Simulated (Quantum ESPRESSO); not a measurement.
# Tuning the work function of Hf(0001), part 2 of 14

Which overlayers raise and which lower the work function of Hf(0001), and does electronegativity predict it?

Quantum ESPRESSO 7.5; plane-wave DFT, PBE, GBRV ultrasoft pseudopotentials.

So far. Step 2 (Relaxing the ions, clean face, with nosym = False): The message: “checkallsym (1): some of the original symmetry operations not satisfied”. The slab starts symmetric, and holding atoms on one side alone breaks that symmetry at the first step; without symmetry the check falls away, at the price of more k points.

### 3. Relaxing the ions, clean face

The run is repeated without symmetry.

The upper layers and the overlayer are relaxed in a plain periodic cell; the small field of the images is left in for this step. Atoms flagged 0 0 0 are held.

clean.relax.in reads:

```
&control
  prefix = 'clean.relax'
  outdir = './out'
  pseudo_dir = './pseudo'
  nstep = 40
  forc_conv_thr = 0.001
  calculation = 'relax'
/
&system
  ibrav = 0
  nat = 4
  ntyp = 1
  ecutwfc = 40
  ecutrho = 200
  occupations = 'smearing'
  smearing = 'mv'
  degauss = 0.02
  nosym = .true.
/
&electrons
  conv_thr = 1e-07
  mixing_beta = 0.4
  electron_maxstep = 120
  mixing_mode = 'local-TF'
/
&ions
/
ATOMIC_SPECIES
  Hf  178.4900  hf_pbe_v1.uspp.F.UPF
CELL_PARAMETERS angstrom
  3.20000000000000 0.00000000000000 0.00000000000000
  1.60000000000000 2.77128129211020 0.00000000000000
  0.00000000000000 0.00000000000000 23.59360000000000
ATOMIC_POSITIONS crystal
  Hf  0.666666666700 0.666666666700 0.339075003391 0 0 0
  Hf  0.000000000000 0.000000000000 0.446358334464 0 0 0
  Hf  0.666666666700 0.666666666700 0.553641665536
  Hf  0.000000000000 0.000000000000 0.660924996609
K_POINTS automatic
  12 12 1 0 0 0
```

On the command line:

```
> OMP_NUM_THREADS=1 mpirun -n 4 pw.x -nk 4 -in clean.relax.in > clean.relax.out
```

The log of the run:

```text
[banner, memory and clock lines left out]
Program PWSCF v.7.5 starts
[citation notice left out]

[...]
bravais-lattice index     =            0
     lattice parameter (alat)  =       6.0471  a.u.
     unit-cell volume          =    1411.9568 (a.u.)^3
     number of atoms/cell      =            4
     number of atomic types    =            1
     number of electrons       =        48.00
     number of Kohn-Sham states=           29
     kinetic-energy cutoff     =      40.0000  Ry
     charge density cutoff     =     200.0000  Ry
     scf convergence threshold =      1.0E-07
     mixing beta               =       0.4000
     number of iterations used =            8  local-TF  mixing
     energy convergence thresh.=      1.0E-04
     force convergence thresh. =      1.0E-03
     Exchange-correlation= SLA  PW   PBE  PBE
                           (   1   4   3   4   0   0   0)
     nstep                     =           40

[...]
PseudoPot. # 1 for Hf read from file:
     ./pseudo/hf_pbe_v1.uspp.F.UPF
     Pseudo is Ultrasoft + core correction, Zval = 12.0
     Generated by new atomic code, or converted to UPF format
     Using radial grid of  921 points,  8 beta functions with:
                l(1) =   0
                l(2) =   0
                l(3) =   0
                l(4) =   1
                l(5) =   1
                l(6) =   2
                l(7) =   2
                l(8) =   3
     Q(r) pseudized with  6 coefficients,  rinner =    1.200   1.200   1.200
                                                       1.200   1.200   1.200
                                                       1.200

     atomic species   valence    mass     pseudopotential
     Hf               12.00   178.49000     Hf( 1.00)

     No symmetry found

[...]
number of k points=    74  Marzari-Vanderbilt smearing, width (Ry)=  0.0200
[...]
Dense  grid:    67491 G-vectors     FFT dimensions: (  27,  27, 216)

     Smooth grid:    48227 G-vectors     FFT dimensions: (  25,  25, 180)

     Check: negative core charge=   -0.000019

     Initial potential from superposition of free atoms

     starting charge      40.0000, renormalised to      48.0000

     negative rho (up, down):  5.139E-01 0.000E+00
     Starting wfcs are   52 randomized atomic wfcs

     per-process dynamical memory:   102.8 Mb

     Self-consistent Calculation

     iteration #  1     ecut=    40.00 Ry     beta= 0.40
     Davidson diagonalization with overlap
     ethr =  1.00E-02,  avg # of iterations =  7.3

     negative rho (up, down):  4.870E-01 0.000E+00

     total energy              =    -635.24366130 Ry
     estimated scf accuracy    <      73.86075578 Ry

     iteration #  2     ecut=    40.00 Ry     beta= 0.40
[...]
negative rho (up, down):  4.089E-01 0.000E+00

[...]
total energy              =    -637.09958997 Ry
     estimated scf accuracy    <       5.80233989 Ry

     iteration #  3     ecut=    40.00 Ry     beta= 0.40
[...]
negative rho (up, down):  3.781E-01 0.000E+00

[...]
total energy              =    -635.12124108 Ry
     estimated scf accuracy    <       3.03598964 Ry

     iteration #  4     ecut=    40.00 Ry     beta= 0.40
[...]
negative rho (up, down):  3.834E-01 0.000E+00

[...]
total energy              =    -635.71513483 Ry
     estimated scf accuracy    <       0.10681978 Ry

     iteration #  5     ecut=    40.00 Ry     beta= 0.40
[...]
c_bands:  1 eigenvalues not converged
     c_bands:  1 eigenvalues not converged
[...]
negative rho (up, down):  3.839E-01 0.000E+00

[...]
total energy              =    -635.72327175 Ry
     estimated scf accuracy    <       0.11357169 Ry

     iteration #  6     ecut=    40.00 Ry     beta= 0.40
[...]
negative rho (up, down):  4.200E-01 0.000E+00

[...]
total energy              =    -635.71278991 Ry
     estimated scf accuracy    <       0.06955363 Ry

[...]
iteration # 16     ecut=    40.00 Ry     beta= 0.40
[...]
negative rho (up, down):  4.450E-01 0.000E+00

[...]
total energy              =    -635.70844329 Ry
     estimated scf accuracy    <       0.00001388 Ry

     iteration # 17     ecut=    40.00 Ry     beta= 0.40
[...]
negative rho (up, down):  4.449E-01 0.000E+00

[...]
total energy              =    -635.70844428 Ry
     estimated scf accuracy    <       0.00000020 Ry

     iteration # 18     ecut=    40.00 Ry     beta= 0.40
[...]
c_bands:  1 eigenvalues not converged
[...]
negative rho (up, down):  4.448E-01 0.000E+00

[...]
total energy              =    -635.70844431 Ry
     estimated scf accuracy    <       0.00000012 Ry

     iteration # 19     ecut=    40.00 Ry     beta= 0.40
[...]
negative rho (up, down):  4.448E-01 0.000E+00

[...]
End of self-consistent calculation

          k = 0.0000 0.0000 0.0000 (  5945 PWs)   bands (ev):

   -58.3115 -58.3115 -57.8442 -57.8089 -27.1571 -27.1059 -26.6562 -26.6258
   -26.6258 -26.6254 -26.6254 -26.2733 -26.2339 -26.2339 -26.1704 -26.1704
    -2.9808  -1.9829  -0.7764   0.0897   3.7896   3.9043   4.4047   4.4235
     5.0630   5.0650   5.1099   5.1499   5.2977

          k = 0.0000 0.0962 0.0000 (  5983 PWs)   bands (ev):

   -58.3092 -58.3091 -57.8414 -57.8071 -27.1462 -27.1000 -26.6906 -26.6660
   -26.6349 -26.6345 -26.6273 -26.2992 -26.2463 -26.2445 -26.2055 -26.1773
    -2.7763  -1.7847  -0.5741   0.3003   3.7439   3.8358   4.2153   4.3556
     4.7256   4.8533   5.1217   5.2176   5.2839

[...]
the Fermi energy is     3.9144 ev

!    total energy              =    -635.70844431 Ry
     estimated scf accuracy    <       0.00000003 Ry
     smearing contrib. (-TS)   =      -0.00273498 Ry
     internal energy E=F+TS    =    -635.70570933 Ry

     The total energy is F=E-TS. E is the sum of the following terms:
     one-electron contribution =   -2356.80401262 Ry
     hartree contribution      =    1176.29923297 Ry
     xc contribution           =    -302.62204753 Ry
     ewald contribution        =     847.42111786 Ry

     convergence has been achieved in  19 iterations

     negative rho (up, down):  4.448E-01 0.000E+00

     Forces acting on atoms (cartesian axes, Ry/au):

     atom    1 type  1   force =    -0.00000008   -0.00000047    0.02288594
     atom    2 type  1   force =    -0.00000031    0.00000027   -0.03380285
     atom    3 type  1   force =     0.00000023   -0.00000016    0.03381156
     atom    4 type  1   force =     0.00000017    0.00000036   -0.02289465

     Total force =     0.040834     Total SCF correction =     0.000651

     BFGS Geometry Optimization
     Energy error            =      1.3E-03 Ry
     Gradient error          =      3.4E-02 Ry/Bohr

     number of scf cycles    =   1
     number of bfgs steps    =   0

     energy             new  =    -635.7084443052 Ry

     new trust radius        =       0.0338115594 bohr
     new conv_thr            =       0.0000001000 Ry

ATOMIC_POSITIONS (crystal)
Hf               0.6666666667        0.6666666667        0.3390750034    0   0   0
Hf               0.0000000000        0.0000000000        0.4463583345    0   0   0
Hf               0.6666667197        0.6666666362        0.5544000198
Hf              -0.0000000067        0.0000000686        0.6604114960

[...]
NEW-OLD atomic charge density approx. for the potential

     Check: negative core charge=   -0.000019

     negative rho (up, down):  4.443E-01 0.000E+00

     per-process dynamical memory:   121.0 Mb

     Self-consistent Calculation

     iteration #  1     ecut=    40.00 Ry     beta= 0.40
     Davidson diagonalization with overlap
     c_bands:  1 eigenvalues not converged
     ethr =  1.00E-06,  avg # of iterations = 12.6

     negative rho (up, down):  4.444E-01 0.000E+00

     total energy              =    -635.70390868 Ry
     estimated scf accuracy    <       0.71979282 Ry

[...]
iteration # 11     ecut=    40.00 Ry     beta= 0.40
[...]
negative rho (up, down):  4.443E-01 0.000E+00

[...]
End of self-consistent calculation

[...]
the Fermi energy is     3.9109 ev

!    total energy              =    -635.70998645 Ry
     estimated scf accuracy    <       0.00000002 Ry
     smearing contrib. (-TS)   =      -0.00266730 Ry
     internal energy E=F+TS    =    -635.70731915 Ry

     The total energy is F=E-TS. E is the sum of the following terms:
     one-electron contribution =   -2359.06521516 Ry
     hartree contribution      =    1177.43218273 Ry
     xc contribution           =    -302.62759748 Ry
     ewald contribution        =     848.55331076 Ry

     convergence has been achieved in  11 iterations

     negative rho (up, down):  4.443E-01 0.000E+00

     Forces acting on atoms (cartesian axes, Ry/au):

     atom    1 type  1   force =    -0.00000002    0.00000010    0.02373314
     atom    2 type  1   force =    -0.00000002   -0.00000009   -0.03266725
     atom    3 type  1   force =     0.00000003   -0.00000011    0.02866889
     atom    4 type  1   force =     0.00000001    0.00000010   -0.01973478

     Total force =     0.034805     Total SCF correction =     0.000518
     Energy error            =      1.5E-03 Ry
     Gradient error          =      2.9E-02 Ry/Bohr

     number of scf cycles    =   2
     number of bfgs steps    =   1

     energy             old  =    -635.7084443052 Ry
     energy             new  =    -635.7099864524 Ry

     CASE: energy            _new < energy            _old

     WARNING: bfgs curvature condition failed, Theta= 0.939
     new trust radius        =       0.0371927153 bohr
     new conv_thr            =       0.0000000154 Ry

ATOMIC_POSITIONS (crystal)
Hf               0.6666666667        0.6666666667        0.3390750034    0   0   0
Hf               0.0000000000        0.0000000000        0.4463583345    0   0   0
Hf               0.6666667429        0.6666666084        0.5552342094
Hf              -0.0000000158        0.0000000959        0.6598379240

[...]
NEW-OLD atomic charge density approx. for the potential

     Check: negative core charge=   -0.000019

     negative rho (up, down):  4.422E-01 0.000E+00

     per-process dynamical memory:   121.0 Mb

     Self-consistent Calculation

     iteration #  1     ecut=    40.00 Ry     beta= 0.40
     Davidson diagonalization with overlap
     c_bands:  1 eigenvalues not converged
     ethr =  1.00E-06,  avg # of iterations = 12.8

     negative rho (up, down):  4.423E-01 0.000E+00

     total energy              =    -635.70460907 Ry
     estimated scf accuracy    <       0.82366522 Ry

[...]
iteration # 13     ecut=    40.00 Ry     beta= 0.40
[...]
negative rho (up, down):  4.423E-01 0.000E+00

[...]
End of self-consistent calculation

[...]
the Fermi energy is     3.9156 ev

!    total energy              =    -635.71328605 Ry
     estimated scf accuracy    <          1.1E-10 Ry
     smearing contrib. (-TS)   =      -0.00255363 Ry
     internal energy E=F+TS    =    -635.71073242 Ry

     The total energy is F=E-TS. E is the sum of the following terms:
     one-electron contribution =   -2366.35891258 Ry
     hartree contribution      =    1181.10823832 Ry
     xc contribution           =    -302.65741675 Ry
     ewald contribution        =     852.19735859 Ry

     convergence has been achieved in  14 iterations

     negative rho (up, down):  4.449E-01 0.000E+00

     Forces acting on atoms (cartesian axes, Ry/au):

     atom    1 type  1   force =    -0.00000000   -0.00000000    0.02610324
     atom    2 type  1   force =     0.00000000   -0.00000000   -0.02870139
     atom    3 type  1   force =    -0.00000000    0.00000002    0.00145531
     atom    4 type  1   force =     0.00000000   -0.00000002    0.00114284

     Total force =     0.001850     Total SCF correction =     0.000028
     Energy error            =      1.0E-05 Ry
     Gradient error          =      1.5E-03 Ry/Bohr

     number of scf cycles    =   9
     number of bfgs steps    =   8

     energy             old  =    -635.7132758281 Ry
     energy             new  =    -635.7132860485 Ry

     CASE: energy            _new < energy            _old

     new trust radius        =       0.0064210975 bohr
     new conv_thr            =       0.0000000010 Ry

ATOMIC_POSITIONS (crystal)
Hf               0.6666666667        0.6666666667        0.3390750034    0   0   0
Hf               0.0000000000        0.0000000000        0.4463583345    0   0   0
Hf               0.6666667168        0.6666666616        0.5579965097
Hf               0.0000000152        0.0000000628        0.6585934503

[...]
NEW-OLD atomic charge density approx. for the potential

     Check: negative core charge=   -0.000018

     negative rho (up, down):  4.457E-01 0.000E+00

     per-process dynamical memory:   121.0 Mb

     Self-consistent Calculation

     iteration #  1     ecut=    40.00 Ry     beta= 0.40
     Davidson diagonalization with overlap
     ethr =  1.00E-06,  avg # of iterations =  6.4

     negative rho (up, down):  4.458E-01 0.000E+00

     total energy              =    -635.71261422 Ry
     estimated scf accuracy    <       0.05802049 Ry

[...]
iteration # 14     ecut=    40.00 Ry     beta= 0.40
[...]
negative rho (up, down):  4.457E-01 0.000E+00

[...]
End of self-consistent calculation

          k = 0.0000 0.0000 0.0000 (  5945 PWs)   bands (ev):

   -58.3212 -58.1861 -57.9119 -57.7805 -27.1565 -27.0832 -26.6364 -26.6364
   -26.6123 -26.5299 -26.5299 -26.2809 -26.2787 -26.2787 -26.1577 -26.1577
    -2.9802  -2.0295  -0.7378   0.0797   3.6490   3.9056   4.3256   4.6383
     4.9912   4.9912   5.0960   5.0961   5.2566

          k = 0.0000 0.0962 0.0000 (  5983 PWs)   bands (ev):

   -58.3188 -58.1836 -57.9095 -57.7783 -27.1459 -27.0757 -26.6849 -26.6455
   -26.6152 -26.5606 -26.5397 -26.3225 -26.2878 -26.2721 -26.1920 -26.1654
    -2.7754  -1.8295  -0.5375   0.2902   3.5694   3.8553   4.1684   4.5148
     4.8050   4.8289   5.1491   5.1509   5.2662

[...]
-26.7436 -26.6649 -26.6281 -26.5728 -
```

Run time: 16 min. Hardware: 4 MPI ranks of Arm Neoverse V1, shared host; peak memory 0.94 GiB; 65 min of CPU time.

Step by step:

| step | energy less that of the first step (eV) | largest force (eV/Å) |
| --- | --- | --- |
| 1 | 0.0000 | 0.8693 |
| 2 | -0.0210 | 0.7371 |
| 3 | -0.0399 | 0.5731 |
| 4 | -0.0590 | 0.3155 |
| 5 | -0.0654 | 0.0837 |
| 6 | -0.0656 | 0.0420 |
| 7 | -0.0656 | 0.0381 |
| 8 | -0.0657 | 0.0391 |
| 9 | -0.0659 | 0.0374 |
| 10 | -0.0661 | 0.0339 |
| 11 | -0.0663 | 0.0263 |
| 12 | -0.0665 | 0.0149 |

The atoms that moved most (Å):

| atom | dx | dy | dz | length |
| --- | --- | --- | --- | --- |
| Hf3 | 0.000 | 0.000 | 0.114 | 0.114 |
| Hf4 | 0.000 | 0.000 | -0.042 | 0.042 |

The relaxed structure:

```cif
data_structure
_symmetry_space_group_name_H-M 'P 1'
_symmetry_Int_Tables_number 1
_cell_length_a 3.2000
_cell_length_b 3.2000
_cell_length_c 23.5936
_cell_angle_alpha 90.000
_cell_angle_beta 90.000
_cell_angle_gamma 60.000
_cell_volume 209.23
loop_
_atom_site_label
_atom_site_type_symbol
_atom_site_fract_x
_atom_site_fract_y
_atom_site_fract_z
_atom_site_occupancy
Hf1 Hf 0.66667 0.66667 0.33908 1
Hf2 Hf 0.00000 0.00000 0.44636 1
Hf3 Hf 0.66667 0.66667 0.55848 1
Hf4 Hf 0.00000 0.00000 0.65913 1
```

The relaxation lowers the energy by 17 meV an atom. On the free atoms the largest force ends at 0.015 eV/Å.

This step gave:

* free energy: -8649.3206 eV
* Fermi energy: 3.917 eV

[end of part 2 of 14]

[Logs are printed without paths, hosts, clocks, repeated set-up lines and the standing remarks that a program may print on its own settings, such as how far it seeks lower states.]

[Hosts, paths, dates, database ids (printed as entryN), source tags and the programs' standing remarks are cut or masked in the printed files.]

[Maps of the electrostatic potential energy from the unnamed code leave out the sawtooth potential of an applied field or a dipole correction, so their vacuum need not be flat; planar profiles and work functions include it.]
